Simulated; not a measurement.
## H-SiSi-H chair under honeycomb SnS, AC: dipole of the cell against applied field, fitted and tested on a withheld row

System: H-SiSi-H chair under honeycomb SnS, AC, 2 H, 2 Si, 1 S and 1 Sn in the cell. Cell as run: a = 3.814, b = 3.814, c = 26.074 Å, angles 90.0, 90.0, 120.0°, 6 atoms. From the study “Stack of H-SiSi-H chair under honeycomb SnS, shifted by two thirds of the diagonal in a perpendicular field”.

Method: plane-wave DFT, PBE-D4, built-in PAW; response to a field along the normal, atoms held. The program's warnings: xc potential rough in thin density. Semilocal functionals give gaps that are too small, and excitons are not included. Spin-orbit coupling is left out, which matters for the bands of elements this heavy.

Results; the value marked ? is withheld:

| applied field (V/Å) | dipole of the cell (e·Å) |
| --- | --- |
| -0.05 | 0.0597 |
| 0 | ? |
| 0.05 | 0.1137 |
| 0.1 | 0.1407 |
| 0.2 | 0.1946 |
| 0.3 | 0.2484 |

What dipole of the cell should the row at applied field = 0 V/Å hold? Fit a suitable law to the other rows.

**Law.** In a weak field the induced dipole is proportional to the field, so the points should lie on a straight line whose intercept is the permanent dipole. In symbols, p = c0 + c1 F, with dipole of the cell in e·Å.

**Fit.** Least squares on 5 rows: the means are 0.12 for F and 0.15142 for the value; the sums about the means are Sxx = 0.073 and Sxy = 0.039358. So c1 = Sxy/Sxx = 0.539151 and c0 = 0.15142 − c1 × 0.12 = 0.086722.

| applied field (V/Å) | computed | fit | computed − fit |
| --- | --- | --- | --- |
| -0.05 | 0.0597 | 0.05976 | -0.00006 |
| 0.05 | 0.1137 | 0.11368 | 0.00002 |
| 0.1 | 0.1407 | 0.14064 | 0.00006 |
| 0.2 | 0.1946 | 0.19455 | 0.00005 |
| 0.3 | 0.2484 | 0.24847 | -0.00007 |

The slope, 0.539 e Å²/V, is the response of the cell; times 14.40 eV Å it is a polarisability volume α of 7.76 Å³. Over the cell's area of 12.6 Å², 4πα/A = 7.74 Å, which in a slab model is d (1 − 1/ε).

**Prediction.** At applied field = 0 V/Å the law predicts 0.08672 e·Å. The computed value is 0.0867 e·Å, within one unit of its last digit of the prediction. The row lies between fitted rows, so this is an interpolation. The miss is of the size of the rounding of the printed values.

Measured cost of this study's runs, whether or not they are used above (PBE-D4, Si2SnH2S, 6 atoms, k-mesh 18×18×1, cutoff 420 eV), all on 2 threads of Arm Neoverse V1, shared host:

| run | runs | wall time |
| --- | --- | --- |
| SCF, bands and DOS | 2 | 65 to 69 s each |
| SCF and bands | 4 | 28 to 29 s each |

[Hosts, paths, dates, database ids (printed as entryN), source tags and the programs' standing remarks are cut or masked in the printed files.]

[Maps of the electrostatic potential energy from the program leave out the sawtooth potential of an applied field or a dipole correction, so their vacuum need not be flat; planar profiles and work functions include it.]
